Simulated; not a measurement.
# A hypothetical structure for Cu2Ni

Starting from a made-up structure for Cu2Ni, the aim is the relaxed cell, its shortest contacts and, where a second run follows, its electronic structure.

Main program and level: unnamed code; DFT, PBE, plane-wave PAW, files of the set soft_1, scalar-relativistic, ferromagnetic start, cell and ions relaxed at zero pressure; PAW set soft_1, in the first sound run; inputs show where later runs differ.

### Step 1. The structure

The structure is orthorhombic, space group Amm2 (No. 38). The conventional cell has a = 3.938 Å, b = 2.484 Å, c = 12.838 Å, α = 90.00°, β = 90.00°, γ = 90.00°. Nearest to Cu lie 4 Ni at 2.43 to 2.52 Å and 8 Cu at 2.43 to 2.48 Å. Nearest to Cu lie 6 Cu at 2.40 to 2.48 Å and 6 Ni at 2.42 to 2.44 Å. Nearest to Cu lie 8 Cu at 2.40 to 2.57 Å and 4 Ni at 2.42 Å. Nearest to Cu lie 2 Ni at 2.40 Å and 10 Cu at 2.45 to 2.57 Å. Nearest to Ni lie 8 Cu at 2.42 to 2.43 Å and 4 Ni at 2.47 to 2.48 Å. Nearest to Ni lie 8 Cu at 2.40 to 2.52 Å and 4 Ni at 2.47 to 2.48 Å. Farther neighbours are not listed.

### Step 2. Relaxation of the guess

The guessed cell has no reason to be at equilibrium. It is relaxed with the atoms, within the space group of the guess.

The input, input.yaml:

```yaml
crystal:
  lattice:
    - [3.938, 0.0, 0.0]
    - [0.0, 1.242, 6.419]
    - [0.0, -1.242, 6.419]
  atoms:
    - { symbol: Cu, position: [0.5, 0.5585, 0.5585], spin: 0.6 }
    - { symbol: Cu, position: [0.0, 0.3303, 0.3303], spin: 0.6 }
    - { symbol: Cu, position: [0.0, 0.67, 0.67], spin: 0.6 }
    - { symbol: Cu, position: [0.0, 0.9948, 0.9948], spin: 0.6 }
    - { symbol: Ni, position: [0.5, 0.2212, 0.2212], spin: 1.0 }
    - { symbol: Ni, position: [0.5, 0.8877, 0.8877], spin: 1.0 }
magnetization:
  spin_polarized: true
kpoints:
  mp_grid: { grid: [7, 11, 11] }
scf:
  occupations: { method: fermi_dirac, width: 0.05 }
hamiltonian:
  xc: pbe
  pseudopotentials: { kind: paw, paw: { folder: soft_1 } }
relax:
  f_tol: 0.015
  max_steps: 70
  cell: {}
output:
  forces: true
  stress: true
```

The run is started by

```console
> dft run input.yaml --threads 4 --pin off --max-ram 10240MiB --backend cpu --events-out ev --progress --plain --runs-dir out
```

Numbers of over 12 decimals in the logs are rounded to 6 here.

Output:

```text
basis.fft_grid_basis auto: the FFT boxes are laid along the combinations [[1, 0, 0], [0, 1, -1], [0, 0, 1]] of the cell's own vectors, 3.938, 2.484 and 6.538 Å long. The dense box has 27×18×45 points. Along the cell's own vectors, as sized, it would have 27×45×45, 2.50 times as many. Of the 4 symmetry operations that the crystal satisfies within crystal.symmetry.tolerance (time reversal apart; of a slab, those that k [...]
Engine: dft, x86_64-unknown-linux-gnu
Pseudopotentials: kind: paw
Pseudopotential: Cu, paw, valence charge 19, recommended cutoff 420 eV (normal), soft_1/Cu.paw
Pseudopotential: Ni, paw, valence charge 18, recommended cutoff 420 eV (normal), soft_1/Ni.paw
Functional definition: PBE
  parameter kappa = 0.804
  parameter beta = 0.066725
  exchange = pbe_x(kappa = kappa, mu = beta*pi^2/3)
  correlation = pbe_c(beta = beta)
Crystal: 6 atoms, lattice volume = 62.791 Å³
Basis set: ecut = 420 eV, 1225 PW (Γ), FFT grids on a1, a2−a3, a3, exchange–correlation on 54×36×90 points (8 copies of the dense FFT grid, shifted against one another)
Bands: 70, of which v1, the nominal top of the filled ones, is band 56 counted from 1 (55 counted from 0)
Symmetry: 4 space group operations
Space group: Amm2 (ITA 38), of the structure as read, at distance tolerance 4.0e-5 Å
Magnetic group: BNS 38.187 (UNI 285), of the structure as read, at distance tolerance 4.0e-5 Å
k-points: 144 of 847 (time reversal used)
Non-local potential: Cu, projectors of the file, l = 0: 3, l = 1: 2, l = 2: 3, l = 3: 1
Non-local potential: Ni, projectors of the file, l = 0: 3, l = 1: 2, l = 2: 3, l = 3: 1
PAW form: soft (Blöchl's): semilocal exchange-correlation on the pseudo side does not see the compensation charge
PAW one-centre angular grid: Cu, 590 points (default); XC on 64 Gauss nodes
PAW one-centre angular grid: Ni, 590 points (default); XC on 64 Gauss nodes
Initial density: superposition of atomic densities (chi_scale 0.1, normalization cell)
Starting moments: Σ|m| = 4.4 μB on 6 of 6 sites
Initial wavefunctions: pseudopotential atomic-orbital guess
Functional: x = pbe(κ = 0.804, μ = 0.219515), c = pbe(β = 0.066725)
SCF iter   1: F=—  HF=-38180.732180 eV  |F-HF|=—  |Δ(HF+E_count)|=         —  Δρ=1.75e-1 (↑1.75e-1 ↓1.70e-1)  dr2=5.40e1  dr2_m=7.14e-1  M=1.519 μB ∫|m|=1.693 μB  β_m=0.30  ethr=3.10e-3  ⟨swp⟩=4.6  Hψ=61684  notcnv=0  defer=300
Mixer restart at iter 1: flushing history
preconditioner: auto → Kerker (q_TF=auto, 3.005 Å⁻¹)  [metal: Δε(μ)=0.000 eV  Ē_g=10.571 eV  σ=0.050 eV  W_gap=0.00  n_scr=24 (ndim 8)  ℏωp=37.5 eV  f_vac=0.000  D(μ)=9.09/eV (n_scr^D=130)]
spin=Collinear: Kerker preconditioning applied to the charge; magnetization (m = ρ↑ − ρ↓) channel mixes plain (no charge-response kernel on spin).
SCF iter   2: F=—  HF=-38179.635512 eV  |F-HF|=—  |Δ(HF+E_count)|=    1.10e0  Δρ=3.94e-2 (↑3.94e-2 ↓3.02e-2)  dr2=2.34e0  dr2_m=3.49e-1  M=1.380 μB ∫|m|=1.607 μB  β_m=0.32  ethr=3.10e-3  ⟨swp⟩=3.0  Hψ=43070  notcnv=0  defer=1668
SCF iter   3: F=—  HF=-38179.103753 eV  |F-HF|=—  |Δ(HF+E_count)|=   5.32e-1  Δρ=5.13e-2 (↑4.12e-2 ↓5.13e-2)  dr2=5.88e0  dr2_m=3.55e-1  M=1.069 μB ∫|m|=1.312 μB  β_m=0.42  ethr=2.09e-3  ⟨swp⟩=2.0  Hψ=31106  notcnv=0  defer=1794
SCF iter   4: F=—  HF=-38179.513176 eV  |F-HF|=—  |Δ(HF+E_count)|=   4.09e-1  Δρ=2.21e-2 (↑2.21e-2 ↓2.07e-2)  dr2=9.46e-1  dr2_m=1.67e-1  M=0.636 μB ∫|m|=0.876 μB  β_m=0.47  ethr=2.09e-3  ⟨swp⟩=2.7  Hψ=30590  notcnv=0  defer=1794
SCF iter   5: F=—  HF=-38179.549070 eV  |F-HF|=—  |Δ(HF+E_count)|=   3.59e-2  Δρ=2.60e-2 (↑1.35e-2 ↓2.60e-2)  dr2=9.99e-1  dr2_m=1.20e-1  M=0.528 μB ∫|m|=0.756 μB  β_m=0.62  ethr=8.45e-4  ⟨swp⟩=2.7  Hψ=33923  notcnv=0  defer=1848
SCF iter   6: F=—  HF=-38179.725636 eV  |F-HF|=—  |Δ(HF+E_count)|=   1.77e-1  Δρ=2.45e-2 (↑2.31e-2 ↓2.45e-2)  dr2=7.74e-1  dr2_m=4.30e-2  M=0.379 μB ∫|m|=0.544 μB  β_m=0.49  ethr=8.45e-4  ⟨swp⟩=2.0  Hψ=31066  notcnv=0  defer=1848
SCF iter   7: F=—  HF=-38179.619363 eV  |F-HF|=—  |Δ(HF+E_count)|=         —  Δρ=2.60e-2 (↑2.60e-2 ↓9.05e-3)  dr2=1.63e-1  dr2_m=1.65e-1  M=0.090 μB ∫|m|=0.169 μB  β_m=0.49  ethr=6.92e-4  ⟨swp⟩=2.0  Hψ=33445  notcnv=0  defer=1831
Mixer restart at iter 7: flushing history
SCF iter   8: F=—  HF=-38179.619248 eV  |F-HF|=—  |Δ(HF+E_count)|=   1.15e-4  Δρ=1.40e-2 (↑1.08e-2 ↓1.40e-2)  dr2=3.51e-2  dr2_m=7.08e-2  M=0.053 μB ∫|m|=0.109 μB  β_m=0.66  ethr=1.45e-4  ⟨swp⟩=2.4  Hψ=31361  notcnv=0  defer=1831
SCF iter   9: F=—  HF=-38179.631444 eV  |F-HF|=—  |Δ(HF+E_count)|=   1.22e-2  Δρ=1.22e-2 (↑1.22e-2 ↓5.08e-3)  dr2=9.39e-2  dr2_m=1.84e-2  M=0.032 μB ∫|m|=0.067 μB  β_m=0.72  ethr=3.13e-5  ⟨swp⟩=2.1  Hψ=41570  notcnv=0  defer=1814
SCF iter  10: F=—  HF=-38179.621761 eV  |F-HF|=—  |Δ(HF+E_count)|=   9.68e-3  Δρ=6.01e-3 (↑5.63e-3 ↓6.01e-3)  dr2=5.52e-2  dr2_m=1.65e-4  M=0.004 μB ∫|m|=0.014 μB  β_m=0.67  ethr=3.13e-5  ⟨swp⟩=2.0  Hψ=37780  notcnv=0  defer=1819
SCF iter  11: F=—  HF=-38179.618217 eV  |F-HF|=—  |Δ(HF+E_count)|=   3.54e-3  Δρ=4.83e-3 (↑4.27e-3 ↓4.83e-3)  dr2=3.87e-2  dr2_m=5.70e-5  M=0.002 μB ∫|m|=0.008 μB  β_m=0.53  ethr=3.13e-5  ⟨swp⟩=2.0  Hψ=33790  notcnv=0  defer=1819
SCF iter  12: F=—  HF=-38179.614344 eV  |F-HF|=—  |Δ(HF+E_count)|=   3.87e-3  Δρ=1.62e-3 (↑9.10e-4 ↓1.62e-3)  dr2=3.26e-3  dr2_m=8.76e-5  M=0.003 μB ∫|m|=0.007 μB  β_m=0.56  ethr=3.13e-5  ⟨swp⟩=2.0  Hψ=23766  notcnv=0  defer=1815
SCF iter  13: F=—  HF=-38179.614258 eV  |F-HF|=—  |Δ(HF+E_count)|=   8.58e-5  Δρ=6.66e-4 (↑4.59e-4 ↓6.66e-4)  dr2=1.01e-3  dr2_m=3.68e-5  M=0.001 μB ∫|m|=0.004 μB  β_m=0.54  ethr=2.91e-6  ⟨swp⟩=2.0  Hψ=27713  notcnv=0  defer=1815
SCF iter  14: F=—  HF=-38179.614233 eV  |F-HF|=—  |Δ(HF+E_count)|=   2.49e-5  Δρ=1.35e-4 (↑1.34e-4 ↓1.35e-4)  dr2=4.35e-5  dr2_m=4.06e-6  M=-0.000 μB ∫|m|=0.001 μB  β_m=0.55  ethr=9.01e-7  ⟨swp⟩=2.5  Hψ=28758  notcnv=0  defer=1815
SCF iter  15: F=—  HF=-38179.614234 eV  |F-HF|=—  |Δ(HF+E_count)|=   1.17e-6  Δρ=1.39e-4 (↑1.39e-4 ↓1.18e-4)  dr2=2.94e-5  dr2_m=4.07e-7  M=0.000 μB ∫|m|=0.001 μB  β_m=0.47  ethr=3.88e-8  ⟨swp⟩=2.0  Hψ=30337  notcnv=0  defer=1815
SCF iter  16: F=—  HF=-38179.614231 eV  |F-HF|=—  |Δ(HF+E_count)|=   3.00e-6  Δρ=3.93e-5 (↑3.93e-5 ↓3.69e-5)  dr2=6.55e-6  dr2_m=2.34e-7  M=0.000 μB ∫|m|=0.001 μB  β_m=0.63  ethr=2.63e-8  ⟨swp⟩=2.0  Hψ=26259  notcnv=0  defer=1815
SCF iter  17: F=—  HF=-38179.614231 eV  |F-HF|=—  |Δ(HF+E_count)|=   4.28e-7  Δρ=1.79e-5 (↑1.79e-5 ↓1.53e-5)  dr2=7.19e-7  dr2_m=3.84e-9  M=0.000 μB ∫|m|=0.000 μB  β_m=0.66  ethr=5.85e-9  ⟨swp⟩=2.3  Hψ=28248  notcnv=0  defer=1815
[...]
relax step   4: F+E_penalty+E_count = -38180.06609991 eV  Δ(F+E_penalty+E_count) = -9.285e-3 eV  max|allowed force component| = 2.703e-2 eV/Å  Δτ_max = 0.0168 Å  P = +0.093 GPa  Ω = 69.177 Å³  energy of the carried Pulay correction = -5.375e-3 eV  (15 SCF iters, dr2 threshold 6.00e-7 eV, accepted)
[...]
relax step   5: F+E_penalty+E_count = -38180.06637080 eV  Δ(F+E_penalty+E_count) = -2.709e-4 eV  max|allowed force component| = 2.198e-3 eV/Å  Δτ_max = 0.0042 Å  P = -0.025 GPa  Ω = 69.226 Å³  energy of the carried Pulay correction = -5.414e-3 eV  (12 SCF iters, dr2 threshold 2.48e-7 eV, accepted)
[...]
relax step   6: F+E_penalty+E_count = -38180.06638309 eV  Δ(F+E_penalty+E_count) = -1.228e-5 eV  max|allowed force component| = 2.042e-4 eV/Å  Δτ_max = 0.0002 Å  P = +0.000 GPa  Ω = 69.215 Å³  energy of the carried Pulay correction = -5.406e-3 eV  (12 SCF iters, dr2 threshold 6.95e-9 eV, accepted)
[...]
relax step   7: F+E_penalty+E_count = -38180.07077342 eV  Δ(F+E_penalty+E_count) = -4.390e-3 eV  max|allowed force component| = 4.810e-4 eV/Å  Δτ_max = 0.0000 Å  P = -0.006 GPa  Ω = 69.215 Å³  stress off target by 5.80e-2 GPa  SCF on the basis re-selected at this cell (its energy is not comparable with the rows above)  (15 SCF iters)
[...]
relax step   8: F+E_penalty+E_count = -38180.07078317 eV  Δ(F+E_penalty+E_count) = -9.747e-6 eV  max|allowed force component| = 9.819e-5 eV/Å  Δτ_max = 0.0000 Å  P = +0.001 GPa  Ω = 69.212 Å³  energy of the carried Pulay correction = +2.903e-6 eV  (9 SCF iters, dr2 threshold 8.41e-9 eV, accepted)
iter 1 solved again at ethr=5.24e-9 eV; its pass at ethr=3.10e-3 eV (dr2=5.87e-6 eV) is discarded
SCF iter   1: F=—  HF=-38180.070781 eV  |F-HF|=—  |Δ(HF+E_count)|=         —  Δρ=6.96e-7 (↑5.89e-7 ↓6.96e-7)  dr2=5.51e-10  dr2_m=1.49e-11  M=0.000 μB ∫|m|=0.000 μB  β_m=0.65  ethr=5.24e-9  ⟨swp⟩=3.8  Hψ=125361  notcnv=0
spin=Collinear: Kerker preconditioning applied to the charge; magnetization (m = ρ↑ − ρ↓) channel mixes plain (no charge-response kernel on spin).
SCF iter   2: F=—  HF=-38180.070781 eV  |F-HF|=—  |Δ(HF+E_count)|=   4.09e-9  Δρ=8.89e-7 (↑8.89e-7 ↓7.83e-7)  dr2=1.07e-9  dr2_m=2.11e-11  M=0.000 μB ∫|m|=0.000 μB  β_m=0.30  ethr=1.00e-12  ⟨swp⟩=2.8  Hψ=37556  notcnv=0
SCF iter   3: F=—  HF=-38180.070781 eV  |F-HF|=—  |Δ(HF+E_count)|=  2.26e-10  Δρ=3.55e-7 (↑3.55e-7 ↓2.97e-7)  dr2=1.06e-10  dr2_m=1.83e-11  M=0.000 μB ∫|m|=0.000 μB  β_m=0.47  ethr=1.00e-12  ⟨swp⟩=2.0  Hψ=26857  notcnv=0
SCF iter   4: F=—  HF=-38180.070781 eV  |F-HF|=—  |Δ(HF+E_count)|=  3.64e-11  Δρ=2.47e-7 (↑1.11e-7 ↓2.47e-7)  dr2=4.59e-11  dr2_m=9.28e-12  M=0.000 μB ∫|m|=0.000 μB  β_m=0.49  ethr=1.00e-12  ⟨swp⟩=1.0  Hψ=20160  notcnv=0
SCF iter   5: F=—  HF=-38180.070781 eV  |F-HF|=—  |Δ(HF+E_count)|=  1.46e-11  Δρ=1.54e-7 (↑5.81e-8 ↓1.54e-7)  dr2=3.01e-11  dr2_m=1.80e-12  M=0.000 μB ∫|m|=0.000 μB  β_m=0.62  ethr=1.00e-12  ⟨swp⟩=1.0  Hψ=20160  notcnv=0
SCF iter   6: F=—  HF=-38180.070781 eV  |F-HF|=—  |Δ(HF+E_count)|=  1.46e-11  Δρ=1.21e-7 (↑9.79e-8 ↓1.21e-7)  dr2=1.78e-11  dr2_m=8.66e-13  M=0.000 μB ∫|m|=0.000 μB  β_m=0.72  ethr=1.00e-12  ⟨swp⟩=1.0  Hψ=20160  notcnv=0
SCF iter   7: F=—  HF=-38180.070781 eV  |F-HF|=—  |Δ(HF+E_count)|=  1.46e-11  Δρ=9.23e-8 (↑6.02e-8 ↓9.23e-8)  dr2=1.60e-11  dr2_m=4.08e-13  M=0.000 μB ∫|m|=0.000 μB  β_m=0.63  ethr=1.00e-12  ⟨swp⟩=1.0  Hψ=20160  notcnv=0
SCF iter   8: F=-38180.070781 eV  HF=-38180.070781 eV  |F-HF|=1.46e-11  |Δ(HF+E_count)|=  1.46e-11  Δρ=5.93e-8 (↑5.85e-8 ↓5.93e-8)  dr2=7.30e-12  dr2_m=4.77e-16  M=-0.000 μB ∫|m|=0.000 μB  ethr=1.00e-12  ⟨swp⟩=2.0  Hψ=57585  notcnv=0
the starting moments were not kept: the SCF closed with an absolute magnetisation of 6.8e-8 μB, where they sum to 4.4 μB in size (6 sites). That is at most 0.1 of that sum. Measured as dr2_m measures the in/out step, that magnetisation stands 4.9e-15 eV from none, at or under the dr2_threshold of 6.0e-11 eV: it is no larger than a step whose dr2_m would equal this threshold.
SCF 9 converged in 8 iterations: F = -38180.070781 eV  dr2 = 7.30e-12
relax step   9: F+E_penalty+E_count = -38180.07078101 eV  Δ(F+E_penalty+E_count) = +2.158e-6 eV  max|allowed force component| = 9.555e-5 eV/Å  Δτ_max = 0.0000 Å  P = +0.001 GPa  Ω = 69.212 Å³  stress off target by 3.36e-3 GPa  SCF on the basis re-selected at this cell (its energy is not comparable with the rows above)  (8 SCF iters)
basis re-selected at this cell: Δ(F+E_penalty+E_count) = +2.158e-6 eV, ΔP = -0.000 GPa vs the last step (what re-selecting the basis moved, of the pressure what is left beyond the Pulay correction that the steps carried, after the strain that the cell walked since its last selection, with what the two solves' SCF thresholds leave and, on support functions, any second-order correction that the steps lacked; it is no m [...]
SCF converged after 8 iterations
Magnetization: -0.0000 μB (56.0000 up, 56.0000 down)
Absolute magnetization: 0.0000 μB (∫|ρ↑−ρ↓|, with the PAW one-centre terms)
Spin contamination: 0.0000 ħ² per cell (⟨S²⟩ above its minimum at these occupations)
Per-site moments (μB) at R_I (Å): [(-1.066372456011682e-10, 1.043814), (1.1769372379628903e-9, 1.034931), (1.427146185539013e-9, 1.038578), (1.3760402609902428e-9, 1.034931), (-2.8405095222744647e-8, 1.023205), (-2.802647716552766e-8, 1.023205)]
Free energy (F): -38180.070781 eV
Harris-Foulkes:  -38180.070781 eV  (|F-HF|=1.46e-11)
Internal energy: -38180.043980 eV  (E = F + TS)
E sigma→0 (E₀):  -38180.057380 eV
Entropy (-TS):   -0.026801 eV (-4.467 meV/atom)
Fermi energy:    16.612161 eV
--- Per-component energies (eV) ---
  E_band       = -2047.294289
  E_kinetic    = 1727.163686
  E_local      = -23534.679083  (includes V_loc(G=0)·N_el)
  E_nonlocal   = 3323.749844
  E_hartree    = 10624.217179
  E_xc         = -501.476264
  E_vxc        = -647.280930  (∫ρ·V_xc dr)
  E_paw        = -10574.023600  (= ΣΔE_a)
  E_vpaw       = -4164.687722  (= ΣTr[D̂ρ^β])
  E_aug_tail   = 0.005481  (compensation charges beyond the density's cutoff)
  E_ewald      = -19245.001223
  E_smearing   = -0.026801  (= −TS)
  E_closure    = 0.000000  (closes the sum)
  Σ components = -38180.070781   (vs F -38180.070781, Δ=0.00e0)
--- Forces (eV/Å), atoms counted from 1 ---
  atom   1  Cu     0.00000000    -0.00000000    -0.00000921
  atom   2  Cu    -0.00000000     0.00000000     0.00007585
  atom   3  Cu     0.00000000     0.00000000    -0.00006543
  atom   4  Cu    -0.00000000     0.00000000    -0.00009557
  atom   5  Ni    -0.00000000     0.00000000     0.00004731
  atom   6  Ni     0.00000000    -0.00000000     0.00004696
  max |Σ_I F_I| component: 9.83e-8 eV/Å
--- Stress (GPa, compression-positive) ---
        0.003360      -0.000000       0.000000
       -0.000000       0.000250      -0.000000
        0.000000      -0.000000      -0.000442
  P = ⅓ Tr σ = 0.0011 GPa (0.011 kbar)
--- Relaxed structure (7 steps of the walk, 7 accepted, 2 SCFs on fresh bases) ---
  F+E_penalty+E_count = -38180.07078101 eV   max|allowed force component| = 9.555e-5 eV/Å   (the final SCF, on the basis selected at the relaxed cell)
  cell:  # Å, volume = 69.2121 Å³
    - [4.171321, -1.704038931348524e-17, 0]
    - [-5.374343201459798e-18, 1.265229, 6.557060]
    - [5.374343201459787e-18, -1.265229, 6.557060]
  atoms:
    - { symbol: Cu, position: [0.5, 0.554980, 0.554980] }
    - { symbol: Cu, position: [0, 0.333118, 0.333118] }
    - { symbol: Cu, position: [0, 0.667131, 0.667131] }
    - { symbol: Cu, position: [0, 0.998324, 0.998324] }
    - { symbol: Ni, position: [0.5, 0.223128, 0.223128] }
    - { symbol: Ni, position: [0.5, 0.885820, 0.885820] }
```

Elapsed: 5.5 min, on 4 threads of Intel Xeon Platinum 8375C at 2.90GHz (Ice Lake), shared host; peak memory 1.2 GiB; 21 min of CPU time.

Step by step:

```csv
step,energy less that of the first step (eV),largest force component (eV/Å),pressure (GPa),volume (Å³)
1,0.0000,0.6361,20.51,62.79
2,-0.2993,0.4200,10.33,65.54
3,-0.4426,0.1370,1.49,68.61
4,-0.4519,0.0270,0.09,69.18
5,-0.4521,0.0022,-0.03,69.23
6,-0.4522,0.0002,0.00,69.22
7*,-0.4565,0.0005,-0.01,69.22
8,-0.4566,0.0001,0.00,69.21
9*,-0.4566,0.0001,0.00,69.21
```

Relaxation steps marked * repeat the geometry before them on a plane-wave basis chosen anew for their cell, so energy and pressure can jump there.

The run keeps the 4 symmetry operations that it works with, so distortions that break them were not tested.

```csv
"conventional cell, symmetrised",before,after,change
a (Å),3.938,4.171,+5.9 %
b (Å),2.484,2.530,+1.9 %
c (Å),12.838,13.114,+2.2 %
volume (Å³/atom),10.47,11.54,+10.2 %
```

The atoms that moved most (Å, as changes of fractional coordinates times the final cell):

```csv
atom,dx,dy,dz,length
Cu4,0.000,0.000,0.046,0.046
Cu1,0.000,0.000,-0.046,0.046
Cu3,0.000,0.000,-0.038,0.038
Cu2,0.000,0.000,0.037,0.037
Ni5,0.000,0.000,0.025,0.025
Ni6,0.000,0.000,-0.025,0.025
```

This step gave:

```yaml
free_energy: -38180.0708 eV
energy_at_zero_smearing: -38180.0574 eV
smearing_term_ts: 0.02680 eV
fermi_energy: 16.61 eV
electrons: 112
symmetry_operations: 4
pressure: 0.001056 GPa
```

Shortest distances by pair of elements, guess and relaxed (not always the same contact):

```csv
pair,guess (Å),relaxed (Å)
Ni–Ni,2.472,2.480
Cu–Cu,2.404,2.509
Cu–Ni,2.402,2.535
```

The relaxation ends with a largest force component of 9.6e-5 eV/Å and a pressure of 0.00 GPa. No moment survives the cycle: this start ends non-magnetic.

(Part 1 of 2 ends here.)

[Logs are printed without paths, hosts, clocks, repeated set-up lines and the standing remarks that a program may print on its own settings, such as how far it seeks lower states.]

[Hosts, paths, dates, database ids (printed as entryN), source tags and the programs' standing remarks are cut or masked in the printed files.]
